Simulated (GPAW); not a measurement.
## Si/Ni(100): work function by functional and basis

The cell holds 5 atoms: 4 Ni and 1 Si. Its edges and angles: a = 2.489 Å, b = 2.489 Å, c = 23.748 Å, α = 90.0°, β = 90.0°, γ = 90.0°. Vacuum lies along c.

| Item | Value |
| --- | --- |
| method | GPAW, PAW setups; slab in vacuum (and 2 further levels or steps) |
| program | GPAW 26.7.0 |
| settings of one run | mode pw, cutoff 400 eV, PBE, k mesh (13, 13), fermi-dirac smearing, smearing width 0.1 eV, nbands 200, dipole on, probe 5.8 Å, collinear spin, starting moments 0.7 0.7 0.7 0.7 0 μB |
| cost | 10 runs, 3.7 h in all on 1 thread of Arm Neoverse V2, shared host (the runs of this entry) |
| notes | One magnetic start was tried; another order may lie lower. The in-plane lattice was kept as typed, which isn’t the functional’s own and leaves some strain; spin-orbit coupling and temperature are left out. |
| work function, upper and lower face | 4.399 and 4.940 eV |
| dipole along the normal | 0.0185 e Å |

With plane waves and PBE the work function is 4.40 eV on the upper face and 4.94 eV on the lower. The two faces differ by 0.54 eV, the step that the slab's dipole makes (e p/(ε0 A) gives 0.54 eV), so the dipole layer is needed.

[Hosts, paths, dates, database ids (printed as entryN), source tags and the programs' standing remarks are cut or masked in the printed files.]
